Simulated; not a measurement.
Entries from a set of simulations; values are calculated unless marked as measured.

**Simulated STM of Rh(111)-(2x2)-Te, hcp site**

The cell holds 17 atoms: 16 Rh and 1 Te. Cell: a = 5.374 Å, b = 5.374 Å, c = 25.979 Å, α = 90.0°, β = 90.0°, γ = 60.0°. Vacuum lies along c.

```
method                                                              : plane-wave DFT, PBE, built-in PAW; Tersoff-Hamann images (and 1 further level or step)
program                                                             : unnamed code
settings of one run                                                 : cutoff 420 eV, 12×12×1 k-mesh, Fermi-Dirac occupations, smearing width 0.05 eV, surface Rh(111)-(2x2)-Te, hcp site, biases (-0.2, -0.7, -1.5, 0.2, 0.7, 1.5) V, heights (3, 5) Å, PAW set soft 2
cost                                                                : 4 runs, 4.3 min in all on 4 threads of Intel Xeon Platinum 8488C (Sapphire Rapids), shared host (the runs of this entry)
notes                                                               : The program’s warnings: xc potential rough in thin density. The in-plane cell was held at the value typed in, not relaxed. Spin-orbit coupling is left out, which matters for the bands of elements this heavy.
work function                                                       : 4.39 eV
filled states, sample bias -0.2 V, setpoint the mean density at 3 Å : corrugation 0.93 Å, highest over Te
filled states, sample bias -0.2 V, setpoint the mean density at 5 Å : corrugation 0.37 Å, highest over Te
filled states, sample bias -0.7 V, setpoint the mean density at 3 Å : corrugation 1.1 Å, highest over Te
filled states, sample bias -0.7 V, setpoint the mean density at 5 Å : corrugation 0.48 Å, highest over Te
filled states, sample bias -1.5 V, setpoint the mean density at 3 Å : corrugation 1.1 Å, highest over Te
filled states, sample bias -1.5 V, setpoint the mean density at 5 Å : corrugation 0.47 Å, highest over Te
empty states, sample bias +0.2 V, setpoint the mean density at 3 Å  : corrugation 1.4 Å, highest over Te
empty states, sample bias +0.2 V, setpoint the mean density at 5 Å  : corrugation 0.66 Å, highest over Te
empty states, sample bias +0.7 V, setpoint the mean density at 3 Å  : corrugation 0.89 Å, highest over Te
empty states, sample bias +0.7 V, setpoint the mean density at 5 Å  : corrugation 0.31 Å, highest over Te
empty states, sample bias +1.5 V, setpoint the mean density at 3 Å  : corrugation 1.1 Å, highest over Te
empty states, sample bias +1.5 V, setpoint the mean density at 5 Å  : corrugation 0.39 Å, highest over Te
```

The bright spots lie over Te in the filled states and over Te in the empty states, with corrugations from 0.31 to 1.4 Å. Between 3 and 5 Å the density falls as exp(−2κz) with κ from 1.05 to 1.26 Å⁻¹, so the current drops by a factor of 8.2 to 12 per ångström.

[Logs are printed without paths, hosts, clocks, repeated set-up lines and the standing remarks that a program may print on its own settings, such as how far it seeks lower states.]

[Hosts, paths, dates, database ids (printed as entryN), source tags and the programs' standing remarks are cut or masked in the printed files.]
